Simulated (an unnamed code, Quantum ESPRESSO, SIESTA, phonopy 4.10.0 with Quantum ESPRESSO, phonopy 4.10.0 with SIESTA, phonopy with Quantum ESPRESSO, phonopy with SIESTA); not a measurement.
## LiMo (Pm-3m): zone-centre modes from displaced atoms

Is this structure of LiMo (Pm-3m) stable at the zone centre, and do the programs agree?

Calculated with Quantum ESPRESSO 7.5; DFT PBEsol, scalar-relativistic, plane waves, PseudoDojo norm-conserving pseudopotentials (first level).

Report form: the programs' logs are mostly left out.

The structure was built from a prototype and need not be the compound's stable phase.

## (1) The starting structure

It takes space group Pm-3m (No. 221, cubic). The conventional cell has a = 3.264 Å, b = 3.264 Å, c = 3.264 Å, α = 90.00°, β = 90.00°, γ = 90.00°. Nearest to Li lie 8 Mo at 2.83 Å. Mo has 8 Li at 2.83 Å nearest. Farther neighbours are not listed.

## (2) A probe with smearing

A cheap run with smearing and empty bands tells whether the crystal has a gap, which sets the smearing width and the k meshes later on.

This step: DFT PBEsol, scalar-relativistic, plane waves, PAW; PAW set soft_1 (unnamed code).

input.yaml reads:

```yaml
crystal:
  lattice:
    - [3.26388536, 0.0, 0.0]
    - [0.0, 3.26388536, 0.0]
    - [0.0, 0.0, 3.26388536]
  atoms:
    - { symbol: Li, position: [0.0, 0.0, 0.0] }
    - { symbol: Mo, position: [0.5, 0.5, 0.5] }
kpoints:
  mp_grid: { grid: [6, 6, 6] }
hamiltonian:
  xc: pbesol
  pseudopotentials: { kind: paw, paw: { folder: soft_1 }, xc_functional: pbe }
scf:
  occupations: { method: gaussian, width: 0.1 }
output:
  forces: true
  stress: true
  eigenvalues: true
```

Command:

```sh
dft run input.yaml --threads 2 --pin off --max-ram 5120MiB --backend cpu --events-out ev --progress --plain --runs-dir out
```

Elapsed: 0.61 s, on 2 threads of Arm Neoverse V1, shared host; peak memory 0.28 GiB.

Numbers from this step:

| Item | Value |
| --- | --- |
| pressure | -19.63 GPa |
| volume per atom | 17.38 Å³ |
| gap on the k-mesh | 0 eV |

No gap opens on this mesh, so smearing is kept; the start stands at -20 GPa.

## (3) The level's own cell, Quantum ESPRESSO PBEsol

A level has its own equilibrium cell, which is sought here; levels that aren't relaxed below take the first one's cell. Plane waves with PseudoDojo NC potentials: the basis doesn't move with the atoms and converges with the cutoff.

This step: DFT PBEsol, scalar-relativistic, plane waves, PseudoDojo norm-conserving pseudopotentials (Quantum ESPRESSO 7.5).

relax.py reads:

```python
import os
import numpy as np
from ase.io import read, write
from ase.calculators.espresso import Espresso, EspressoProfile
from ase.constraints import FixSymmetry
from ase.optimize import BFGS
from ase.filters import FrechetCellFilter

def calculator(label):
    return Espresso(profile=EspressoProfile(command='mpirun -n 2 pw.x -nk 2', pseudo_dir=os.path.abspath('pseudo')), directory=label,
                    pseudopotentials={'Li': 'Li.upf', 'Mo': 'Mo.upf'}, kpts=(14, 14, 14),
                    input_data=dict(ecutwfc=84.0, ecutrho=336.0, occupations='smearing', smearing='fd', degauss=0.00735, conv_thr=1e-10,
                                    mixing_beta=0.7, electron_maxstep=200, tprnfor=True, tstress=True))

atoms = read('POSCAR')
atoms.set_constraint(FixSymmetry(atoms, symprec=1e-3))
atoms.calc = calculator('relax')
opt = BFGS(FrechetCellFilter(atoms), trajectory='relax.traj')
if not opt.run(fmax=0.002, steps=80):
    raise RuntimeError('relaxation not converged')
print('cell', atoms.cell.cellpar().round(4), 'volume per atom', round(atoms.get_volume() / len(atoms), 4))
```

POSCAR reads:

```
Li Mo
 1.0000000000000000
     3.2638853600000002    0.0000000000000000    0.0000000000000000
     0.0000000000000000    3.2638853600000002    0.0000000000000000
     0.0000000000000000    0.0000000000000000    3.2638853600000002
 Li  Mo 
   1   1
Direct
  0.0000000000000000  0.0000000000000000  0.0000000000000000
  0.5000000000000000  0.5000000000000000  0.5000000000000000
```

Command:

```sh
python relax.py
```

The steps of the relaxation:

```
step  energy less that of the first step (eV)  volume (Å³)
   1                                   0.0000        34.77
   2                                  -0.1749        33.26
   3                                  -0.6657        24.64
   4                                  -0.6876        26.26
   5                                  -0.6898        25.89
   6                                  -0.6898        25.87
```

```
conventional cell, symmetrised  before  after   change
                         a (Å)   3.264  2.957   -9.4 %
                         b (Å)   3.264  2.957   -9.4 %
                         c (Å)   3.264  2.957   -9.4 %
              volume (Å³/atom)   17.38  12.93  -25.6 %
```

The relaxed structure:

```
Li Mo
1.0
     2.95744    0.00000    0.00000
     0.00000    2.95744    0.00000
     0.00000    0.00000    2.95744
Li Mo
1 1
Direct
  0.00000 0.00000 0.00000
  0.50000 0.50000 0.50000
```

Worked out from the results:

```yaml
volume_per_atom: 12.93 Å³
```

The cutoff is raised for this step, since the stress converges more slowly than the forces and a low one would shrink the cell.

## (4) Forces on displaced atoms, Quantum ESPRESSO PBEsol (own cell)

At the zone centre all cells move alike, so single atoms of the unit cell are moved, by 0.01 Å along the few directions that symmetry leaves unlike.

forces.py reads:

```python
import os
import numpy as np
from ase.io import read, write
from ase.calculators.espresso import Espresso, EspressoProfile
from glob import glob

def calculator(label):
    return Espresso(profile=EspressoProfile(command='mpirun -n 2 pw.x -nk 2', pseudo_dir=os.path.abspath('pseudo')), directory=label,
                    pseudopotentials={'Li': 'Li.upf', 'Mo': 'Mo.upf'}, kpts=(14, 14, 14),
                    input_data=dict(ecutwfc=72.0, ecutrho=288.0, occupations='smearing', smearing='fd', degauss=0.00735, conv_thr=1e-10,
                                    mixing_beta=0.7, electron_maxstep=200, tprnfor=True, tstress=False))

forces = []
for name in sorted(glob('POSCAR-*')):
    atoms = read(name, format='vasp')
    atoms.calc = calculator(name.replace('POSCAR', 'disp'))
    forces.append(atoms.get_forces())
    print(name, 'energy', round(atoms.get_potential_energy(), 6), 'eV  largest force', round(float(abs(forces[-1]).max()), 5), 'eV/A', flush=True)
np.save('forces.npy', np.array(forces))
```

POSCAR reads:

```
Li Mo
 1.0000000000000000
     2.9574436999999998    0.0000000000000000    0.0000000000000000
     0.0000000000000000    2.9574436999999998    0.0000000000000000
     0.0000000000000000    0.0000000000000000    2.9574436999999998
 Li  Mo 
   1   1
Direct
  0.0000000000000000  0.0000000000000000  0.0000000000000000
  0.4999999999999999  0.4999999999999999  0.4999999999999999
```

displace.py reads:

```python
import phonopy
from phonopy.interface.calculator import read_crystal_structure, write_supercells_with_displacements

cell, info = read_crystal_structure('POSCAR', interface_mode='vasp')
ph = phonopy.Phonopy(cell, supercell_matrix=[1, 1, 1], primitive_matrix='P')
ph.generate_displacements(distance=0.01)
write_supercells_with_displacements('vasp', ph.supercell, ph.supercells_with_displacements)
ph.save('phonopy_disp.yaml')
print(len(ph.supercells_with_displacements), 'displaced supercells of', len(ph.supercell), 'atoms')
```

Command:

```sh
python displace.py
python forces.py
```

The largest force component is 0.067 eV/Å.

## (5) Force constants by phonopy, Quantum ESPRESSO PBEsol (own cell)

Forces over shifts give the constants, symmetry fills in the rest, and the drift of the forces is removed so that the acoustic modes vanish at Γ.

phonons.py reads:

```python
import numpy as np
import phonopy

ph = phonopy.load('phonopy_disp.yaml', produce_fc=False, is_nac=False)
f = np.load('forces.npy')
ph.forces = f - f.mean(axis=1, keepdims=True)
ph.produce_force_constants()
ph.symmetrize_force_constants()
ph.run_qpoints([[0, 0, 0]])
print('THz', np.round(ph.qpoints.frequencies[0], 3))
ph.set_irreps([0, 0, 0], degeneracy_tolerance=0.05)
ph.show_irreps()
```

Command:

```sh
python phonons.py
```

Worked out from the results:

```yaml
highest_optical_zone_centre_mode_no_lo_to_term: 532.4 cm⁻¹
lowest_optical_zone_centre_mode: 532.4 cm⁻¹
```

No LO-TO term; unit eigenvectors of the mass-weighted matrix. The modes at Γ (shares of kinetic energy by element, %):

```
mode  frequency (cm⁻¹)  symmetry  Li %  Mo %
   1               0.0       T1u     7    93
   2               0.0       T1u     7    93
   3               0.0       T1u     7    93
   4             532.4       T1u    93     7
   5             532.4       T1u    93     7
   6             532.4       T1u    93     7
```

Displacements in mode 6 (532.4 cm⁻¹), the largest set to 1:
```
Li1  0.00  0.00  1.00
Mo2  0.00  0.00 -0.07
```

The lowest optical mode at Γ lies at 532 cm⁻¹.

## (6) Forces on displaced atoms, SIESTA PBEsol SZP

Strictly confined atomic orbitals (SZP) keep the basis small; forces then carry an error of the basis and a ripple from the real-space grid.

This step: DFT PBEsol, numerical atomic orbitals (SZP), PseudoDojo norm-conserving pseudopotentials converted to PSML (SIESTA 5.4.2).

forces.py reads:

```python
import os
import numpy as np
from ase.io import read, write
from ase.units import Rydberg
from ase.calculators.siesta import Siesta
from ase.calculators.siesta.parameters import Species
from glob import glob

def calculator(label):
    return Siesta(label='siesta', directory=label, command='mpirun -n 2 siesta < PREFIX.fdf > PREFIX.out', xc='PBEsol', basis_set='SZP',
                  energy_shift=0.002 * Rydberg, mesh_cutoff=800 * Rydberg, spin='non-polarized', pseudo_path=os.path.abspath('pseudo'), symlink_pseudos=True,
                  species=[Species(symbol=e, basis_set='SZP', pseudopotential=e + '.psml') for e in ['Li', 'Mo']],
                  fdf_arguments={'kgrid.MonkhorstPack': ['14 0 0 0.0', '0 14 0 0.0', '0 0 14 0.0'], 'SCF.DM.Tolerance': 1e-6, 'MaxSCFIterations': 200, 'SCF.MustConverge': True,
                                 'ElectronicTemperature': '0.1 eV', 'SCF.Mixer.Weight': 0.2, 'SCF.Mixer.History': 8, 'Diag.ParallelOverK': True, 'PAO.Polarization.NonPerturbative': True,
                                 'Grid.CellSampling': ['0.5 0.5 0.0', '0.5 0.0 0.5', '0.0 0.5 0.5']})

forces = []
for name in sorted(glob('POSCAR-*')):
    atoms = read(name, format='vasp')
    atoms.calc = calculator(name.replace('POSCAR', 'disp'))
    forces.append(atoms.get_forces())
    print(name, 'energy', round(atoms.get_potential_energy(), 6), 'eV  largest force', round(float(abs(forces[-1]).max()), 5), 'eV/A', flush=True)
np.save('forces.npy', np.array(forces))
```

POSCAR is that of step 4.

displace.py is that of step 4.

Command:

```sh
python displace.py
python forces.py
```

Worked out from the results:

```yaml
net_force_left_over_by_displaced_cell: 6.00e-5, 1.60e-4 eV/Å
```

The largest force component is 0.071 eV/Å.

## (7) From forces to phonons, SIESTA PBEsol SZP

phonons.py is that of step 5.

Command:

```sh
python phonons.py
```

Numbers from this step:

```
highest optical zone-centre mode (no LO-TO term) : 547.4 cm⁻¹
lowest optical zone-centre mode                  : 547.4 cm⁻¹
```

No LO-TO term; unit eigenvectors of the mass-weighted matrix. Modes at Γ, with each element's share of the kinetic energy:

```
mode  frequency (cm⁻¹)  symmetry  Li %  Mo %
   1               0.0       T1u     7    93
   2               0.0       T1u     7    93
   3               0.0       T1u     7    93
   4             547.4       T1u    93     7
   5             547.4       T1u    93     7
   6             547.4       T1u    93     7
```

The highest optical mode goes from 532 cm⁻¹ in the first level to 547 cm⁻¹ in the same cell.

## (8) Side by side: Quantum ESPRESSO PBEsol PseudoDojo 72 (own cell) and SIESTA PBEsol SZP

Both runs label their modes, so like is set beside like.

The SIESTA run has an energy shift of 0.002 Ry.

Numbers from this step:

```
root-mean-square difference : 15.03 cm⁻¹
largest difference          : 15.03 cm⁻¹
```

Optical modes, paired by symmetry label. Frequencies side by side, by row:

```
q (reciprocal lattice)  mode  Quantum ESPRESSO PBEsol PseudoDojo 72 (own cell) (cm⁻¹)  SIESTA PBEsol SZP (cm⁻¹)
                 0 0 0     4                                                    532.4                     547.4
                 0 0 0     5                                                    532.4                     547.4
                 0 0 0     6                                                    532.4                     547.4
```

The largest difference on the solved modes is 15.0 cm⁻¹, 2.8 % of the first level's highest frequency, on a mode that goes from 532 to 547 cm⁻¹.

## (9) Displaced cells, SIESTA PBEsol DZP

Strictly confined atomic orbitals (DZP) keep the basis small; forces then carry an error of the basis and a ripple from the real-space grid.

This step: DFT PBEsol, numerical atomic orbitals (DZP), PseudoDojo norm-conserving pseudopotentials converted to PSML (SIESTA 5.4.2).

Changes to forces.py since step 6:

```diff
@@ -9,5 +9,5 @@
 def calculator(label):
-    return Siesta(label='siesta', directory=label, command='mpirun -n 2 siesta < PREFIX.fdf > PREFIX.out', xc='PBEsol', basis_set='SZP',
-                  energy_shift=0.002 * Rydberg, mesh_cutoff=800 * Rydberg, spin='non-polarized', pseudo_path=os.path.abspath('pseudo'), symlink_pseudos=True,
-                  species=[Species(symbol=e, basis_set='SZP', pseudopotential=e + '.psml') for e in ['Li', 'Mo']],
+    return Siesta(label='siesta', directory=label, command='mpirun -n 2 siesta < PREFIX.fdf > PREFIX.out', xc='PBEsol', basis_set='DZP',
+                  energy_shift=0.005 * Rydberg, mesh_cutoff=800 * Rydberg, spin='non-polarized', pseudo_path=os.path.abspath('pseudo'), symlink_pseudos=True,
+                  species=[Species(symbol=e, basis_set='DZP', pseudopotential=e + '.psml') for e in ['Li', 'Mo']],
                   fdf_arguments={'kgrid.MonkhorstPack': ['14 0 0 0.0', '0 14 0 0.0', '0 0 14 0.0'], 'SCF.DM.Tolerance': 1e-6, 'MaxSCFIterations': 200, 'SCF.MustConverge': True,
```

POSCAR is that of step 6.

displace.py is that of step 6.

Command:

```sh
python displace.py
python forces.py
```

Numbers from this step:

```yaml
net_force_left_over_by_displaced_cell: 9.00e-5, 7.80e-4 eV/Å
```

The largest force component is 0.071 eV/Å.

## (10) Force constants by phonopy, SIESTA PBEsol DZP

phonons.py is that of step 7.

Command:

```sh
python phonons.py
```

Worked out from the results:

```
highest optical zone-centre mode (no LO-TO term) : 543.3 cm⁻¹
lowest optical zone-centre mode                  : 543.3 cm⁻¹
```

No LO-TO term; unit eigenvectors of the mass-weighted matrix. The modes at Γ (shares of kinetic energy by element, %):

```
mode  frequency (cm⁻¹)  symmetry  Li %  Mo %
   1               0.0       T1u     7    93
   2               0.0       T1u     7    93
   3               0.0       T1u     7    93
   4             543.3       T1u    93     7
   5             543.3       T1u    93     7
   6             543.3       T1u    93     7
```

The highest optical mode goes from 532 cm⁻¹ in the first level to 543 cm⁻¹ in the same cell.

## (11) The two compared: Quantum ESPRESSO PBEsol PseudoDojo 72 (own cell) and SIESTA PBEsol DZP

The SIESTA run has an energy shift of 0.005 Ry.

Numbers from this step:

```yaml
root_mean_square_difference: 10.93 cm⁻¹
largest_difference: 10.93 cm⁻¹
```

Optical modes, paired by symmetry label. Frequencies side by side, by row:

```
q (reciprocal lattice)  mode  Quantum ESPRESSO PBEsol PseudoDojo 72 (own cell) (cm⁻¹)  SIESTA PBEsol DZP (cm⁻¹)
                 0 0 0     4                                                    532.4                     543.3
                 0 0 0     5                                                    532.4                     543.3
                 0 0 0     6                                                    532.4                     543.3
```

The largest difference on the solved modes is 10.9 cm⁻¹, 2.1 % of the first level's highest frequency, on a mode that goes from 532 to 543 cm⁻¹.

## (12) All levels side by side

Results are set side by side.

Optical modes at the zone centre, no LO-TO term. Levels:

```
                                           level  volume (Å³/atom)  highest (cm⁻¹)  median (cm⁻¹)  lowest optical (cm⁻¹)  imaginary modes
Quantum ESPRESSO PBEsol PseudoDojo 72 (own cell)             12.93           532.4          532.4                  532.4                0
                               SIESTA PBEsol SZP             12.93           547.4          547.4                  547.4                0
                               SIESTA PBEsol DZP             12.93           543.3          543.3                  543.3                0
```

The highest mode spans 532.4 to 547.4 cm⁻¹ over the rows.

## (13) What came out

```
space group after relaxation                                                      : Pm-3m
highest and lowest optical mode, Quantum ESPRESSO PBEsol PseudoDojo 72 (own cell) : 532 and 532 cm⁻¹
highest and lowest optical mode, SIESTA PBEsol SZP                                : 547 and 547 cm⁻¹
highest and lowest optical mode, SIESTA PBEsol DZP                                : 543 and 543 cm⁻¹
highest optical zone-centre mode (no LO-TO term) (first level)                    : 532.4 cm⁻¹
```

**Reading.** With Quantum ESPRESSO PBEsol the optical modes of LiMo at the zone centre lie at 532 cm⁻¹, so it is stable at Γ. In the first level's cell, SIESTA PBEsol DZP misses Quantum ESPRESSO PBEsol PseudoDojo 72 by 2.1 %, and SIESTA PBEsol SZP, the farthest, misses it by 2.8 % of its highest frequency (root mean square). SIESTA PBEsol SZP and SIESTA PBEsol DZP stand 0.77 % apart by the same measure, nearer to each other than either is to the first. No row of the table has an imaginary mode at the zone centre; other wavevectors were not solved. These are harmonic frequencies at zero temperature: anharmonic shifts and linewidths and thermal expansion are left out. In a metal the frequencies hang on the k mesh and the smearing, most of all near Kohn anomalies. The runs are without spin polarisation, although the cell has an odd electron count or an open d or f shell, so a magnetic state was not tested. The unnamed code's run uses PAW files made for PBE under another functional. The structure is a hypothetical one, built on a prototype. The electrons are smeared by 0.1 eV in the forces, which acts like an electron temperature; in a metal or semimetal, modes can move by several per cent with it and with the k mesh.

[Host names and launcher messages were left out of these logs when they were recorded.]

[Logs are printed without paths, hosts, clocks, repeated set-up lines and the standing remarks that a program may print on its own settings, such as how far it seeks lower states.]

[Hosts, paths, dates, database ids (printed as entryN), source tags and the programs' standing remarks are cut or masked in the printed files.]
